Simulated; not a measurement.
# Offsets and T(E) for CaO/NaH, part 2 of 3

Is the second crystal in CaO/NaH a barrier for electrons, for holes, or both? The lead is CaO rock salt(001) and the layer set into it NaH rock salt(001), on a common net of side 3.422 Å (+0.2 % and +0.0 % against typed lattice constants near PBE's). Layer spacings come from each crystal relaxed along the normal on that net, and the joins take the mean spacing. The first steps treat the bulk crystals alone. r2SCAN has lattice constants of its own, so the true strain differs.

r2SCAN DFT, plane waves, PAW files (the session's first sound run).

So far, slowest decay in the lead, at its filling level (Å⁻¹): step 6 (T(E) of the stack, stack CaO 8 / NaH 2, barrier thickness …) 0.325.

## 7. T(E) of the stack, stack CaO 8 / NaH 3, barrier thickness 7.16 Å

System of this step: CaO (8) / NaH (3). The cell holds 22 atoms: 8 O, 8 Ca, 3 H and 3 Na. Cell: a = 3.422 Å, b = 3.422 Å, c = 26.357 Å, α = 86.3°, β = 86.3°, γ = 90.0°. Regions: 0: CaO, 16 atoms (8 O and 8 Ca); 1: NaH, 6 atoms (3 H and 3 Na). The structure's axis is c.

A thicker layer on the same net, with the same lead.

input.yaml

```yaml
crystal:
  lattice:
    - [3.422, 0.0, 0.0]
    - [0.0, 3.422, 0.0]
    - [1.711, 1.711, 26.2452822887]
  atoms:
    - { symbol: O, position: [0.0, 0.0, 0.0] }
    - { symbol: Ca, position: [0.5, 0.5, 0.0] }
    - { symbol: O, position: [0.4545464134, 0.4545464134, 0.0909071731] }
    - { symbol: Ca, position: [-0.0454535866, -0.0454535866, 0.0909071731] }
    - { symbol: O, position: [-0.0909071731, -0.0909071731, 0.1818143463] }
    - { symbol: Ca, position: [0.4090928269, 0.4090928269, 0.1818143463] }
    - { symbol: O, position: [0.3636392403, 0.3636392403, 0.2727215194] }
    - { symbol: Ca, position: [-0.1363607597, -0.1363607597, 0.2727215194] }
    - { symbol: O, position: [-0.1818143463, -0.1818143463, 0.3636286926] }
    - { symbol: Ca, position: [0.3181856537, 0.3181856537, 0.3636286926] }
    - { symbol: O, position: [0.2727320671, 0.2727320671, 0.4545358657] }
    - { symbol: Ca, position: [-0.2272679329, -0.2272679329, 0.4545358657] }
    - { symbol: O, position: [-0.2727215194, -0.2727215194, 0.5454430389] }
    - { symbol: Ca, position: [0.2272784806, 0.2272784806, 0.5454430389] }
    - { symbol: O, position: [0.181824894, 0.181824894, 0.636350212] }
    - { symbol: Ca, position: [-0.318175106, -0.318175106, 0.636350212] }
    - { symbol: H, position: [-0.3636304505, -0.3636304505, 0.7272609011] }
    - { symbol: Na, position: [0.1363695495, 0.1363695495, 0.7272609011] }
    - { symbol: H, position: [0.090912447, 0.090912447, 0.818175106] }
    - { symbol: Na, position: [-0.409087553, -0.409087553, 0.818175106] }
    - { symbol: H, position: [-0.4545446555, -0.4545446555, 0.909089311] }
    - { symbol: Na, position: [0.0454553445, 0.0454553445, 0.909089311] }
kpoints:
  mp_grid: { grid: [8, 8, 1] }
scf:
  occupations: { method: fixed }
  max_iter: 120
hamiltonian:
  xc: r2scan
output:
  eigenvalues: true
  transmission:
    leads: [[6, 8]]
    kpoints: [[0.0, 0.0]]
    e_range: [-1.5, 6.1]
    de: 0.1
  write_potential: true
  write_density: true
  volumetric_format: npy
  elf: true
```

Started as:

```
$ dft run input.yaml --threads 4 --pin off --max-ram 10240MiB --backend cpu --events-out ev --progress --plain --runs-dir out
```

Wall time 34 s (4 threads of Arm Neoverse V1, shared host); peak memory 1.9 GiB; 2.2 min of CPU time.

Numbers from this step:

```
free energy       : -23667.8465 eV
Fermi energy      : 5.490 eV
gap on the k-mesh : 4.220 eV
```

One spin. Transmission, mean over the listed wavevectors against energy, zero at the highest filled level on the SCF mesh:

```
energy (eV)  transmission, mean over the listed wavevectors
      -1.50                                           0.985
      -1.30                                           0.260
      -1.10                                           0.194
      -0.90                                           0.226
      -0.70                                           0.269
      -0.50                                           0.338
      -0.30                                           0.450
      -0.10                                           0.630
       0.00                                           0.549
       0.10                                               0
       0.30                                               0
       0.60                                               0
       0.80                                               0
       1.00                                               0
       1.20                                               0
       1.40                                               0
       1.60                                               0
       1.80                                               0
       2.00                                               0
       2.20                                               0
       2.40                                               0
       2.60                                               0
       2.80                                               0
       3.00                                               0
       3.20                                               0
       3.40                                               0
       3.60                                               0
       3.80                                               0
       4.00                                               0
       4.30                                          1.1e-8
       4.50                                          3.7e-8
       4.70                                          7.4e-8
       4.90                                          1.2e-7
       5.10                                          1.7e-7
       5.30                                          2.3e-7
       5.50                                           0.782
       5.70                                           0.932
       5.90                                           0.955
       6.10                                           0.944
```

Valence density in the ca plane at fractional y = 0.000, with atoms of O and Ca and Na within 0.2 Å of it. It is the smooth field of the valence electrons, not physical close to the nuclei.

Ten steps, logarithmic in the rise over the least value, from '0' (0.0 e/Å³) to '9' (6.8 e/Å³), each cell a mean:
```
98535899743589852368863235653113443101232110
65323688632578742368863245664223554212333210
33111344311345431246652134553213554212343210
11000011000122210023321013332112332101233210
00000000000001100011110001221001232101232210
21000011000001000011210001221012333211344311
43211233100122110011110001221012343211455422
86423677521345421123320012221012333211355421
98535899742578642256642123432101232101233211
```
Columns run along c (16.0 Å, from fractional 0.00 to 0.61 of the cell), rows up along a (3.4 Å). Atoms in or near the plane, at fractional coordinates: O at (0.00, 0.00), Ca at (0.09, 0.95).

ELF in the ca plane at fractional y = 0.000, with atoms of O and Ca and Na within 0.2 Å of it. It is the smooth field of the valence electrons, not physical close to the nuclei.

Ten even steps from '0' (0.14 × 1e-1) to '9' (9.95 × 1e-1), each cell a mean:
```
61024310012110001223200011004999981045530487
62047740046653100000000000001578850002200478
62036640046764100110001332100001100000000145
20001200023332000000001233100000000000000001
00011110000000001111000000000111100000000000
00145653002441025666410010002788840000000123
00256763015773037887610355105999981024300367
00023442003662037888610566305999981155530478
20000000000110025777510355205999981253440586
```
Columns run along c (16.0 Å, from fractional 0.39 to 1.00 of the cell), rows up along a (3.4 Å). Atoms in or near the plane, at fractional coordinates: Na at (0.91, 0.05).

Electrostatic potential energy in the ca plane at fractional y = 0.000, with atoms of O and Ca and Na within 0.2 Å of it. With pseudopotentials it is smooth inside the atoms' cores, unlike the true potential.

Ten even steps from '0' (-34 eV) to '9' (10 eV), each cell a mean:
```
03895000169810289730037999799998667899999999
68997300479942499730037998579987446899999999
99998766789999999864368999899987556899999999
99999999999999999988889999999998778999999999
99999999999999999999999999899999999999988999
99999999999999999999999998888999999998766799
99998877899999999999999998888999999998644689
26997412689999999987889999999999999998755789
02896000279943699853368999999999889999887899
```
Columns run along c (16.0 Å, from fractional 0.00 to 0.61 of the cell; values clipped at the 3rd and 97th percentile), rows up along a (3.4 Å). Atoms in or near the plane, at fractional coordinates: O at (0.00, 0.00), Ca at (0.09, 0.95).

At the listed wavevectors the lead's channels close after +0.00 eV and open again at +4.20 eV (grid energies). At +4.40 eV, 0.2 eV over the upper of these grid energies, the mean transmission is 2.3e-8, and at -0.20 eV it is 0.53. In the worse lead the potential repeats within 1.5 meV, which the program lets pass.

## 8. Transmission through the layer, stack CaO 8 / NaH 5, barrier thickness 11.93 Å

System of this step: CaO (8) / NaH (5). The cell holds 26 atoms: 8 O, 8 Ca, 5 H and 5 Na. Cell: a = 3.422 Å, b = 3.422 Å, c = 31.112 Å, α = 86.8°, β = 86.8°, γ = 90.0°. Regions: 0: CaO, 16 atoms (8 O and 8 Ca); 1: NaH, 10 atoms (5 H and 5 Na). The structure's axis is c.

input.yaml

```yaml
crystal:
  lattice:
    - [3.422, 0.0, 0.0]
    - [0.0, 3.422, 0.0]
    - [1.711, 1.711, 31.0174202345]
  atoms:
    - { symbol: O, position: [0.0, 0.0, 0.0] }
    - { symbol: Ca, position: [0.5, 0.5, 0.0] }
    - { symbol: O, position: [0.4615396058, 0.4615396058, 0.0769207885] }
    - { symbol: Ca, position: [-0.0384603942, -0.0384603942, 0.0769207885] }
    - { symbol: O, position: [-0.0769207885, -0.0769207885, 0.153841577] }
    - { symbol: Ca, position: [0.4230792115, 0.4230792115, 0.153841577] }
    - { symbol: O, position: [0.3846188173, 0.3846188173, 0.2307623655] }
    - { symbol: Ca, position: [-0.1153811827, -0.1153811827, 0.2307623655] }
[... 14 atom lines left out ...]
    - { symbol: H, position: [0.0769252509, 0.0769252509, 0.8461494981] }
    - { symbol: Na, position: [-0.4230747491, -0.4230747491, 0.8461494981] }
    - { symbol: H, position: [-0.4615381183, -0.4615381183, 0.9230762365] }
    - { symbol: Na, position: [0.0384618817, 0.0384618817, 0.9230762365] }
kpoints:
  mp_grid: { grid: [8, 8, 1] }
scf:
  occupations: { method: fixed }
  max_iter: 120
hamiltonian:
  xc: r2scan
output:
  eigenvalues: true
  transmission:
    leads: [[6, 8]]
    kpoints: [[0.0, 0.0]]
    e_range: [-1.5, 6.1]
    de: 0.1
  write_potential: true
  write_density: true
  volumetric_format: npy
```

Elapsed: 44 s, on 4 threads; peak memory 2.3 GiB.

One spin. The transmission, mean over the listed wavevectors by energy, zero at the highest filled level on the SCF mesh:

```
energy (eV)  transmission, mean over the listed wavevectors
      -1.50                                          0.0778
      -1.30                                          0.0537
      -1.10                                           0.329
      -0.90                                           0.991
      -0.70                                           0.423
      -0.50                                           0.222
      -0.30                                           0.175
      -0.10                                           0.191
       0.00                                          0.0898
       0.10                                               0
       0.30                                               0
       0.60                                               0
       0.80                                               0
       1.00                                               0
       1.20                                               0
       1.40                                               0
       1.60                                               0
       1.80                                               0
       2.00                                               0
       2.20                                               0
       2.40                                               0
       2.60                                               0
       2.80                                               0
       3.00                                               0
       3.20                                               0
       3.40                                               0
       3.60                                               0
       3.80                                               0
       4.00                                               0
       4.30                                         6.1e-14
       4.50                                         2.4e-13
       4.70                                         5.9e-13
       4.90                                         1.2e-12
       5.10                                         2.1e-12
       5.30                                         3.4e-12
       5.50                                           0.909
       5.70                                           0.989
       5.90                                           0.993
       6.10                                           0.994
```

At the listed wavevectors the lead's channels close after +0.00 eV and open again at +4.20 eV (grid energies). At +4.40 eV, 0.2 eV over the upper of these grid energies, the mean transmission is 1.4e-13, and at -0.20 eV it is 0.18. In the worse lead the potential repeats within 1.5 meV, which the program lets pass.

## 9. Transmission through the layer, stack CaO 8 / NaH 7, barrier thickness 16.7 Å

System of this step: CaO (8) / NaH (7). The cell holds 30 atoms: 8 O, 8 Ca, 7 H and 7 Na. Cell: a = 3.422 Å, b = 3.422 Å, c = 35.871 Å, α = 87.3°, β = 87.3°, γ = 90.0°. Regions: 0: CaO, 16 atoms (8 O and 8 Ca); 1: NaH, 14 atoms (7 H and 7 Na). The structure's axis is c.

input.yaml

```yaml
crystal:
  lattice:
    - [3.422, 0.0, 0.0]
    - [0.0, 3.422, 0.0]
    - [1.711, 1.711, 35.7895581803]
  atoms:
    - { symbol: O, position: [0.0, 0.0, 0.0] }
    - { symbol: Ca, position: [0.5, 0.5, 0.0] }
    - { symbol: O, position: [0.4666678699, 0.4666678699, 0.0666642603] }
    - { symbol: Ca, position: [-0.0333321301, -0.0333321301, 0.0666642603] }
    - { symbol: O, position: [-0.0666642603, -0.0666642603, 0.1333285205] }
    - { symbol: Ca, position: [0.4333357397, 0.4333357397, 0.1333285205] }
    - { symbol: O, position: [0.4000036096, 0.4000036096, 0.1999927808] }
    - { symbol: Ca, position: [-0.0999963904, -0.0999963904, 0.1999927808] }
[... 18 atom lines left out ...]
    - { symbol: H, position: [0.0666681277, 0.0666681277, 0.8666637446] }
    - { symbol: Na, position: [-0.4333318723, -0.4333318723, 0.8666637446] }
    - { symbol: H, position: [-0.4666665807, -0.4666665807, 0.9333331614] }
    - { symbol: Na, position: [0.0333334193, 0.0333334193, 0.9333331614] }
kpoints:
  mp_grid: { grid: [8, 8, 1] }
scf:
  occupations: { method: fixed }
  max_iter: 120
hamiltonian:
  xc: r2scan
output:
  eigenvalues: true
  dos: { projected: true, e_range: [-5, 7], de: 0.05 }
  transmission:
    leads: [[6, 8]]
    kpoints: [[0.0, 0.0]]
    e_range: [-1.5, 6.1]
    de: 0.1
  write_potential: true
  write_density: true
  volumetric_format: npy
checkpoint:
  write: b7.run
  compress: false
  write_wavefunctions: false
```

The job ended after 59 s (4 threads; peak memory 2.7 GiB; 3.9 min of CPU time).

One spin. Table of transmission, mean over the listed wavevectors by energy, zero at the highest filled level on the SCF mesh:

energy (eV), transmission, mean over the listed wavevectors and a bar:
```
    -1.50      0.081 ##
    -1.30      0.825 #########################
    -1.20      0.317 ##########
    -1.00      0.190 ######
    -0.70      0.808 ########################
    -0.60      0.837 #########################
    -0.50      0.322 ##########
    -0.20      0.057 ##
     0.00      0.015 
     0.10      0.000 
     0.30      0.000 
     0.60      0.000 
     0.90      0.000 
     1.10      0.000 
     1.40      0.000 
     1.60      0.000 
     1.90      0.000 
     2.20      0.000 
     2.40      0.000 
     2.70      0.000 
     3.00      0.000 
     3.20      0.000 
     3.50      0.000 
     3.70      0.000 
     4.00      0.000 
     4.30      0.000 
     4.50      0.000 
     4.80      0.000 
     5.10      0.000 
     5.30      0.000 
     5.40      0.995 ##############################
     5.60      0.961 #############################
     5.80      0.967 #############################
     6.10      0.942 ############################
```

At the listed wavevectors the lead's channels close after +0.00 eV and open again at +4.20 eV (grid energies). At +4.40 eV, 0.2 eV over the upper of these grid energies, the mean transmission is 8.1e-19, and at -0.20 eV it is 0.057. In the worse lead the potential repeats within 1.5 meV, which the program lets pass.

## 10. Side by side

Times are for 4 threads of Arm Neoverse V1, shared host. The runs compared:

```
no.  barrier thickness (Å)  potential step in the lower lead (meV)  time  memory (GiB)
  1                   4.77                                     1.5  22 s           1.5
  2                   7.16                                     1.5  34 s           1.9
  3                  11.93                                     1.5  44 s           2.3
  4                   16.7                                     1.5  59 s           2.7
```

The runs together. Table of transmission, mean over the listed wavevectors by energy, zero at the highest filled level on the SCF mesh:

```
energy (eV)    4.77    7.16    11.93    16.7
     -1.500  0.0823   0.985   0.0778  0.0811
     -1.000   0.207   0.210    0.743   0.190
     -0.900   0.269   0.226    0.991   0.235
     -0.600   0.483   0.300    0.289   0.837
     -0.500   0.566   0.338    0.222   0.322
     -0.100   0.913   0.630    0.191  0.0460
      0.000   0.965   0.549   0.0898  0.0149
      0.500       0       0        0       0
      1.000       0       0        0       0
      1.500       0       0        0       0
      2.000       0       0        0       0
      2.500       0       0        0       0
      3.000       0       0        0       0
      3.500       0       0        0       0
      4.000       0       0        0       0
      4.500  1.5e-5  3.7e-8  2.4e-13       0
      5.000  4.5e-5  1.5e-7  1.6e-12       0
      5.400   0.559   0.430    0.550   0.995
      5.500   0.839   0.782    0.909   0.972
      6.000   0.989   0.953    0.993   0.957
```

## 11. Band offsets

This step: Band offsets by the line-up of averaged potentials, r2SCAN DFT, plane waves, PAW files.

The middles of both crystals in the thickest stack are taken as bulk-like. The averaged potential there ties each bulk run's band edges to one scale.

align.yaml

```yaml
offset:
  left: { bulk: { run: CaO.run }, window: [6.561, 11.333], period: 2.3859 }
  right: { bulk: { run: NaH.run }, window: [24.456, 29.228], period: 2.3861 }
  interface: { run: b7.run, axis: 3 }
```

Started as:

```
$ dft align-bands align.yaml -- --threads 4 --pin off
```

The job ended after 0.09 s (4 threads).

Numbers from this step:

- valence-band offset: -0.2021 eV
- conduction-band offset: 0.01947 eV
- line-up of the mean potentials: 3.796 eV
- climb of the potential across the left window: -1.98e-4 eV
- climb of the potential across the right window: 8.79e-5 eV

The valence offset is -0.20 eV. Inside the windows the averaged potential varies by 3.0e-4 eV at most, within the program's limit of 0.03 eV. By hand: the valence edge lies +3.515 eV from the mean potential in the first crystal and -0.483 eV in the second, and the means differ by +3.796 eV across the join, so the offset is (-0.483) − (+3.515) + (+3.796) = -0.202 eV.

## 12. The alignment as a diagram

This step: Band alignment, r2SCAN DFT, plane waves, PAW files.

No new run: the edges on one scale.

The band alignment (eV, zero at the valence edge of the left side):

```
              conduction bottom  valence top
CaO (r2SCAN)               4.15         0.00
NaH (r2SCAN)               4.17        -0.20
```

(Part 2 of 3 ends here.)

[Logs are printed without paths, hosts, clocks, repeated set-up lines and the standing remarks that a program may print on its own settings, such as how far it seeks lower states.]

[Hosts, paths, dates, database ids (printed as entryN), source tags and the programs' standing remarks are cut or masked in the printed files.]
